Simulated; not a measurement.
# Random alloy of the tetragonal HfO2 with Si on Hf sites line, x = 0.1875 (96 atoms): geometry optimisation, part 2 of 4

How does random alloy of the tetragonal HfO2 with Si on Hf sites line, x = 0.1875 (96 atoms) relax, and what do bonds, charges and levels look like afterwards?

Kohn-Sham DFT, PBE, PAW (set soft_2), plane waves.

The cell: 26 Hf, 64 O and 6 Si. The host structure and its lattice constant were typed by rule, without a check against the phase diagram. Spin–orbit coupling is left out.

So far. Step 2 (Single point at the start): The r.m.s. force component of 0.97 eV/Å sets the starting point.

### Step 3. Cell and atoms relaxed

Cell and atoms are freed together, to release stress as well as forces.

input.yaml reads:

```yaml
crystal:
  lattice:
    - [10.02043, 0.0, 0.0]
    - [0.0, 10.02043, 0.0]
    - [0.0, 0.0, 10.32235]
  atoms:
    [... the 96 atom lines of step 2 ...]
kpoints:
  mp_grid: { grid: [2, 2, 2] }
hamiltonian:
  xc: pbe
scf:
  occupations: { method: fermi_dirac, width: 0.025 }
output:
  forces: true
relax:
  f_tol: 0.04
  max_steps: 150
  cell: {}
```

Launch:

```sh
> dft run input.yaml --threads 6 --pin off --max-ram 102400MiB --backend cuda --events-out ev --progress --plain --runs-dir out
```

Numbers of over 12 decimals in the logs are rounded to 6 here.

Log:

```text
[...]
GPU FFT provider: cuFFT
GPU libraries: cuBLAS 13.8.2, cuFFT 12.4.0, cuSOLVER 12.3.4
Crystal: 96 atoms, lattice volume = 1036.457 Å³
Basis set: ecut = 420 eV, 20231 PW (Γ), exchange–correlation on 144×144×144 points (8 copies of the dense FFT grid, shifted against one another)
Bands: 651, of which v1, the nominal top of the filled ones, is band 542 counted from 1 (541 counted from 0)
Symmetry: 1 space group operations
[...]
k-points: 8
[...]
GPU buffer pool allocated for 373248 grid points (all kernels)
[...]
SCF iter   1: F=—  HF=-449013.980589 eV  |F-HF|=—  |Δ(HF+E_count)|=         —  Δρ=4.76e-3  dr2=2.38e-1  ethr=1.77e-3  ⟨swp⟩=5.8  Hψ=16041  notcnv=0  defer=585
[...]
SCF iter  10: F=-449013.960494 eV  HF=-449013.960494 eV  |F-HF|=2.81e-8  |Δ(HF+E_count)|=   2.21e-8  Δρ=1.77e-6  dr2=3.02e-8  ethr=9.23e-12  ⟨swp⟩=3.1  Hψ=19576  notcnv=0
SCF 1 converged in 10 iterations: F = -449013.960494 eV  dr2 = 3.02e-8
[...]
relax step   1: F+E_penalty+E_count = -449013.96049426 eV  Δ(F+E_penalty+E_count) = +0.000e0 eV  max|allowed force component| = 2.543e0 eV/Å  Δτ_max = 0.0000 Å  P = +2.370 GPa  Ω = 1036.457 Å³  (10 SCF iters, dr2 threshold 1.00e-7 eV, accepted)
[... from here on, the SCF cycles and remarks between the steps are left out ...]
relax step   2: F+E_penalty+E_count = -449022.30010004 eV  Δ(F+E_penalty+E_count) = -8.340e0 eV  max|allowed force component| = 2.078e0 eV/Å  Δτ_max = 0.1952 Å  P = -4.818 GPa  Ω = 1054.743 Å³  energy of the carried Pulay correction = -9.090e-2 eV  (8 SCF iters, dr2 threshold 9.60e-6 eV, accepted)
relax step   3: F+E_penalty+E_count = -449029.35379488 eV  Δ(F+E_penalty+E_count) = -7.054e0 eV  max|allowed force component| = 1.850e0 eV/Å  Δτ_max = 0.2000 Å  P = -5.019 GPa  Ω = 1059.460 Å³  energy of the carried Pulay correction = -1.141e-1 eV  (8 SCF iters, dr2 threshold 9.60e-6 eV, accepted)
relax step   4: F+E_penalty+E_count = -449034.56221993 eV  Δ(F+E_penalty+E_count) = -5.208e0 eV  max|allowed force component| = 1.212e0 eV/Å  Δτ_max = 0.2000 Å  P = -2.706 GPa  Ω = 1057.625 Å³  energy of the carried Pulay correction = -1.051e-1 eV  (8 SCF iters, dr2 threshold 9.60e-6 eV, accepted)
relax step   5: F+E_penalty+E_count = -449036.99077633 eV  Δ(F+E_penalty+E_count) = -2.429e0 eV  max|allowed force component| = 6.390e-1 eV/Å  Δτ_max = 0.2000 Å  P = -1.429 GPa  Ω = 1058.571 Å³  energy of the carried Pulay correction = -1.097e-1 eV  (8 SCF iters, dr2 threshold 9.60e-6 eV, accepted)
relax step   6: F+E_penalty+E_count = -449038.10241498 eV  Δ(F+E_penalty+E_count) = -1.112e0 eV  max|allowed force component| = 3.599e-1 eV/Å  Δτ_max = 0.2000 Å  P = -0.694 GPa  Ω = 1060.686 Å³  energy of the carried Pulay correction = -1.201e-1 eV  (8 SCF iters, dr2 threshold 9.60e-6 eV, accepted)
relax step   7: F+E_penalty+E_count = -449038.50473539 eV  Δ(F+E_penalty+E_count) = -4.023e-1 eV  max|allowed force component| = 7.736e-1 eV/Å  Δτ_max = 0.2000 Å  P = -0.073 GPa  Ω = 1061.177 Å³  energy of the carried Pulay correction = -1.225e-1 eV  (7 SCF iters, dr2 threshold 8.10e-6 eV, accepted)
relax step   8: F+E_penalty+E_count = -449038.77325958 eV  Δ(F+E_penalty+E_count) = -2.685e-1 eV  max|allowed force component| = 7.121e-1 eV/Å  Δτ_max = 0.2000 Å  P = +0.140 GPa  Ω = 1063.036 Å³  energy of the carried Pulay correction = -1.316e-1 eV  (7 SCF iters, dr2 threshold 9.60e-6 eV, accepted)
relax step   9: F+E_penalty+E_count = -449038.86626821 eV  Δ(F+E_penalty+E_count) = -9.301e-2 eV  max|allowed force component| = 5.967e-1 eV/Å  Δτ_max = 0.1950 Å  P = +0.291 GPa  Ω = 1066.094 Å³  energy of the carried Pulay correction = -1.465e-1 eV  (8 SCF iters, dr2 threshold 9.60e-6 eV, accepted)
relax step  10: F+E_penalty+E_count = -449039.04558165 eV  Δ(F+E_penalty+E_count) = -1.793e-1 eV  max|allowed force component| = 3.013e-1 eV/Å  Δτ_max = 0.2000 Å  P = +0.009 GPa  Ω = 1067.025 Å³  energy of the carried Pulay correction = -1.511e-1 eV  (7 SCF iters, dr2 threshold 9.60e-6 eV, accepted)
relax step  11: F+E_penalty+E_count = -449039.12077587 eV  Δ(F+E_penalty+E_count) = -7.519e-2 eV  max|allowed force component| = 5.870e-1 eV/Å  Δτ_max = 0.2000 Å  P = -0.217 GPa  Ω = 1072.218 Å³  energy of the carried Pulay correction = -1.763e-1 eV  (7 SCF iters, dr2 threshold 5.68e-6 eV, accepted)
relax step  12: F+E_penalty+E_count = -449039.17195913 eV  Δ(F+E_penalty+E_count) = -5.118e-2 eV  max|allowed force component| = 2.765e-1 eV/Å  Δτ_max = 0.1949 Å  P = +0.209 GPa  Ω = 1074.080 Å³  energy of the carried Pulay correction = -1.853e-1 eV  (7 SCF iters, dr2 threshold 9.60e-6 eV, accepted)
relax step  13: F+E_penalty+E_count = -449039.29069732 eV  Δ(F+E_penalty+E_count) = -1.187e-1 eV  max|allowed force component| = 1.272e-1 eV/Å  Δτ_max = 0.1366 Å  P = +0.006 GPa  Ω = 1075.305 Å³  energy of the carried Pulay correction = -1.912e-1 eV  (7 SCF iters, dr2 threshold 4.78e-6 eV, accepted)
relax step  14: F+E_penalty+E_count = -449039.29541058 eV  Δ(F+E_penalty+E_count) = -4.713e-3 eV  max|allowed force component| = 7.469e-2 eV/Å  Δτ_max = 0.0825 Å  P = +0.006 GPa  Ω = 1075.757 Å³  energy of the carried Pulay correction = -1.934e-1 eV  (7 SCF iters, dr2 threshold 1.01e-6 eV, accepted)
relax step  15: F+E_penalty+E_count = -449039.29922626 eV  Δ(F+E_penalty+E_count) = -3.816e-3 eV  max|allowed force component| = 1.959e-2 eV/Å  Δτ_max = 0.0325 Å  P = -0.004 GPa  Ω = 1075.573 Å³  energy of the carried Pulay correction = -1.925e-1 eV  (7 SCF iters, dr2 threshold 3.49e-7 eV, accepted)
relax step  16: F+E_penalty+E_count = -449039.56562956 eV  Δ(F+E_penalty+E_count) = -2.664e-1 eV  max|allowed force component| = 1.809e-2 eV/Å  Δτ_max = 0.0000 Å  P = +0.390 GPa  Ω = 1075.573 Å³  stress off target by 6.04e-1 GPa  SCF on the basis re-selected at this cell (its energy is not comparable with the rows above)  (8 SCF iters)
relax step  17: F+E_penalty+E_count = -449039.55737574 eV  Δ(F+E_penalty+E_count) = +8.254e-3 eV  max|allowed force component| = 3.171e-2 eV/Å  Δτ_max = 0.0183 Å  P = -0.012 GPa  Ω = 1078.374 Å³  energy of the carried Pulay correction = -1.354e-2 eV  (7 SCF iters, dr2 threshold 9.13e-7 eV, accepted)
relax step  18: F+E_penalty+E_count = -449039.55871319 eV  Δ(F+E_penalty+E_count) = -1.337e-3 eV  max|allowed force component| = 7.001e-3 eV/Å  Δτ_max = 0.0057 Å  P = +0.016 GPa  Ω = 1078.227 Å³  energy of the carried Pulay correction = -1.282e-2 eV  (8 SCF iters, dr2 threshold 8.38e-9 eV, accepted)
relax step  19: F+E_penalty+E_count = -449039.57143960 eV  Δ(F+E_penalty+E_count) = -1.273e-2 eV  max|allowed force component| = 6.956e-3 eV/Å  Δτ_max = 0.0000 Å  P = +0.025 GPa  Ω = 1078.227 Å³  stress off target by 4.92e-2 GPa  SCF on the basis re-selected at this cell (its energy is not comparable with the rows above)  (5 SCF iters)
[...]
SCF converged after 5 iterations
Free energy (F): -449039.571440 eV
[...]
Internal energy: -449039.571440 eV  (E = F + TS)
E sigma→0 (E₀):  -449039.571440 eV
Fermi energy:    15.073019 eV
[...]
--- Forces (eV/Å), atoms counted from 1 ---
  atom   1  Hf    -0.00128870    -0.00111570    -0.00091024
  atom   2  Hf    -0.00540192     0.00341533     0.00140794
  atom   3  O     -0.00018720     0.00471834    -0.00073691
  atom   4  O     -0.00112767     0.00141573    -0.00014741
  atom   5  O      0.00302562    -0.00104251    -0.00007077
  atom   6  O      0.00109995    -0.00046320     0.00052465
  atom   7  Si     0.00132596     0.00256904     0.00098977
  atom   8  Hf     0.00107214    -0.00307531     0.00058514
  atom   9  O     -0.00092225    -0.00059649    -0.00016662
  atom  10  O     -0.00045129     0.00088772    -0.00108939
  atom  11  O      0.00031649    -0.00070090     0.00092923
  atom  12  O      0.00054583    -0.00174646    -0.00002695
  atom  13  Hf    -0.00103365     0.00075821     0.00290756
  atom  14  Si    -0.00435458    -0.00005250     0.00059628
[...]
atom  95  O      0.00199514    -0.00058978     0.00178915
  atom  96  O      0.00011423     0.00052403    -0.00213541
  max |Σ_I F_I| component: 3.64e-6 eV/Å
--- Stress (GPa, compression-positive) ---
        0.006333       0.005305       0.000102
        0.005306       0.024869       0.012477
        0.000102       0.012478       0.042549
  P = ⅓ Tr σ = 0.0246 GPa (0.246 kbar)
--- Band table (eV; the first three rows and the last of 8) ---
[...]
--- Relaxed structure (17 steps of the walk, 17 accepted, 2 SCFs on fresh bases) ---
  F+E_penalty+E_count = -449039.57143960 eV   max|allowed force component| = 6.956e-3 eV/Å   (the final SCF, on the basis selected at the relaxed cell)
  cell:  # Å, volume = 1078.2273 Å³
    - [9.959274111224, 0.050668, -0.00886725]
    - [0.050668, 10.203235, 0.046471]
    - [-0.00913442, 0.047871, 10.611212]
  atoms:
    - { symbol: Hf, position: [0.232187, 0.367759, 0.133047] }
    - { symbol: Hf, position: [0.246084, 0.107879, 0.374862] }
    - { symbol: O, position: [0.088571, 1.021114, 0.063485] }
    - { symbol: O, position: [0.137130, -0.047180, 0.298090] }
[...]
- { symbol: O, position: [0.629984, 0.789590, 0.718270] }
```

Elapsed: 83 s, on 1 × NVIDIA H100 80GB HBM3 with 6 threads of AMD EPYC 7R13 (Zen 3), shared host; peak memory 1.5 GiB.

That memory is the host's; the program planned up to 17.5 GiB on the GPU.

The program notes that the band table was not solved further than the SCF left it.

Relaxation path:

```tsv
step	energy less that of the first step (eV)	largest force component (eV/Å)	pressure (GPa)	volume (Å³)
1	0.0000	2.5431	2.37	1036.46
2	-8.3396	2.0783	-4.82	1054.74
3	-15.3933	1.8498	-5.02	1059.46
4	-20.6017	1.2123	-2.71	1057.63
5	-23.0303	0.6390	-1.43	1058.57
6	-24.1419	0.3599	-0.69	1060.69
7	-24.5442	0.7736	-0.07	1061.18
8	-24.8128	0.7121	0.14	1063.04
9	-24.9058	0.5967	0.29	1066.09
10	-25.0851	0.3014	0.01	1067.03
11	-25.1603	0.5870	-0.22	1072.22
12	-25.2115	0.2765	0.21	1074.08
13	-25.3302	0.1272	0.01	1075.30
14	-25.3349	0.0747	0.01	1075.76
15	-25.3387	0.0196	0.00	1075.57
16*	-25.6051	0.0181	0.39	1075.57
17	-25.5969	0.0317	-0.01	1078.37
18	-25.5982	0.0070	0.02	1078.23
19*	-25.6109	0.0070	0.02	1078.23
```

Relaxation steps marked * repeat the geometry before them on a plane-wave basis chosen anew for their cell, so energy and pressure can jump there.

```tsv
cell as run	before	after	change
a (Å)	10.020	9.959	-0.6 %
b (Å)	10.020	10.203	+1.8 %
c (Å)	10.322	10.611	+2.8 %
α (°)	90.00	89.48	-0.6 %
β (°)	90.00	90.10	+0.1 %
γ (°)	90.00	89.42	-0.6 %
volume (Å³/atom)	10.80	11.23	+4.0 %
```

The atoms that moved most (Å, as changes of fractional coordinates times the final cell):

```tsv
atom	dx	dy	dz	length
O16	0.483	0.741	-0.105	0.891
O47	-0.239	0.633	-0.390	0.781
O65	-0.220	-0.715	-0.003	0.748
O66	0.581	-0.333	0.276	0.724
O89	-0.304	-0.645	-0.086	0.718
O81	-0.002	-0.613	0.366	0.714
O24	-0.117	0.651	-0.220	0.697
O36	-0.224	-0.533	-0.351	0.676
```

The relaxation changed the energy by -267 meV/atom, and atoms moved by 0.44 Å r.m.s., 0.89 Å at most.

### Step 4. Structure statistics after relaxation

Bonds before and after, by the cutoffs listed below:

```tsv
pair	bonds before	bonds after	mean before (Å)	mean after (Å)	spread before (Å)	spread after (Å)
O-Hf	208	188	2.201	2.201	0.152	0.162
O-Si	24	24	2.053	1.675	0.026	0.023
```

Density 8.98 g/cm³, 11.23 Å³ an atom.

Pair distribution functions g(r), in bins of 0.2 Å:

```tsv
r (Å)	total	O-O	O-Hf	O-Si	Hf-Hf	Hf-Si	Si-Si
1.60	0.70	0.00	0.00	8.45	0.00	0.00	0.00
1.80	0.09	0.00	0.00	1.12	0.00	0.00	0.00
2.00	1.34	0.00	3.72	0.00	0.00	0.00	0.00
2.20	1.63	0.00	4.51	0.00	0.00	0.00	0.00
2.40	0.64	0.28	1.43	0.00	0.00	0.00	0.00
2.60	1.62	3.25	0.39	0.47	0.00	0.00	0.00
2.80	1.46	2.76	0.26	1.70	0.00	0.00	0.00
3.00	0.77	1.40	0.26	0.63	0.00	0.00	0.00
3.20	0.41	0.62	0.15	0.44	0.00	1.06	0.00
3.40	0.77	0.86	0.06	0.00	2.91	4.29	0.00
3.60	1.12	0.55	0.57	1.02	5.30	5.83	0.00
3.80	0.96	0.56	1.14	0.94	2.58	0.59	1.58
4.00	1.29	0.92	1.76	1.73	0.64	1.37	3.06
4.20	1.29	1.06	1.58	2.29	0.51	0.31	1.40
4.40	1.12	1.09	1.44	1.34	0.00	0.14	1.27
4.60	0.96	0.82	1.44	0.79	0.06	0.00	0.00
4.80	0.71	0.65	0.94	0.44	0.43	0.35	0.00
5.00	0.88	1.10	0.70	0.36	1.06	0.90	0.98
5.20	1.16	1.48	0.77	1.35	0.90	1.12	0.85
5.40	1.02	1.25	0.84	1.46	0.31	0.66	0.00
5.60	0.88	0.87	1.04	1.10	0.28	0.27	0.00
5.80	0.75	0.80	0.79	0.46	0.79	0.24	0.71
6.00	0.98	1.10	0.67	0.77	1.30	2.05	4.61
6.20	1.12	1.00	1.04	0.64	2.27	1.94	3.13
6.40	1.27	1.08	1.27	1.47	2.12	1.49	0.59
6.60	1.08	1.00	1.17	1.00	1.44	0.96	0.55
6.80	0.89	0.90	0.91	0.87	0.66	1.07	0.00
7.00	0.85	0.82	0.79	1.32	0.64	1.34	0.49
```

Bonds by pair of elements; cutoffs follow the first minimum of g(r), held within bounds set by covalent radii, and pairs that aren't listed don't count as bonded:

```tsv
pair A-B	cutoff (Å)	bonds	mean length (Å)	spread (Å)	shortest (Å)	B about A	A about B
O-Hf	2.82	188	2.20	0.162	1.98	2.94	7.23
O-Si	2.12	24	1.68	0.023	1.62	0.375	4
```

How many atoms have how many bonded neighbours:

```tsv
element	mean	2	3	4	6	7	8
Hf	7.23	0	0	0	3	14	9
O	3.31	2	40	22	0	0	0
Si	4	0	0	6	0	0	0
```

Bond angles, per cent of each kind in bins of 5°:

```tsv
angle (°)	O-Hf-O	Hf-O-Hf	Hf-O-Si	O-Si-O
55–60	0.2	0.0	0.0	0.0
60–65	0.7	0.0	0.0	0.0
65–70	7.3	0.0	0.0	0.0
70–75	19.8	0.0	0.0	0.0
75–80	13.4	0.0	0.0	0.0
80–85	3.9	0.0	0.0	0.0
85–90	3.5	2.5	3.7	0.0
90–95	3.5	3.0	0.0	0.0
95–100	4.7	10.5	0.0	8.3
100–105	1.9	17.0	0.0	27.8
105–110	3.4	21.0	0.0	22.2
110–115	5.2	16.0	14.8	16.7
115–120	3.4	9.0	18.5	11.1
120–125	4.1	4.0	31.5	5.6
125–130	4.6	10.0	22.2	8.3
130–135	4.1	4.5	5.6	0.0
135–140	1.9	2.5	1.8	0.0
140–145	1.4	0.0	1.8	0.0
145–150	1.0	0.0	0.0	0.0
150–155	3.4	0.0	0.0	0.0
155–160	4.6	0.0	0.0	0.0
160–165	2.4	0.0	0.0	0.0
165–170	0.7	0.0	0.0	0.0
170–175	0.8	0.0	0.0	0.0
175–180	0.3	0.0	0.0	0.0
```

Bond angles (no mean is given where the spread exceeds 20°):

```tsv
angle	count	mean (°)	spread (°)
O-Hf-O	591	-	-
Hf-O-Hf	200	111	11.3
Hf-O-Si	54	121	9.1
O-Si-O	36	110	8.1
```

Bond length by coordination (bonds to H left out):

```tsv
element	coordination	atoms	mean bond length (Å)
Hf	6	3	2.12
Hf	7	14	2.19
Hf	8	9	2.24
O	2	2	1.84
O	3	40	2.08
O	4	22	2.23
```

With the cutoffs above, 54 % of Hf atoms have 7, 62 % of O atoms have 3 and all Si atoms have 4 bonded neighbours.

[end of part 2 of 4]

[Logs are printed without paths, hosts, clocks, repeated set-up lines and the standing remarks that a program may print on its own settings, such as how far it seeks lower states.]

[Hosts, paths, dates, database ids (printed as entryN), source tags and the programs' standing remarks are cut or masked in the printed files.]
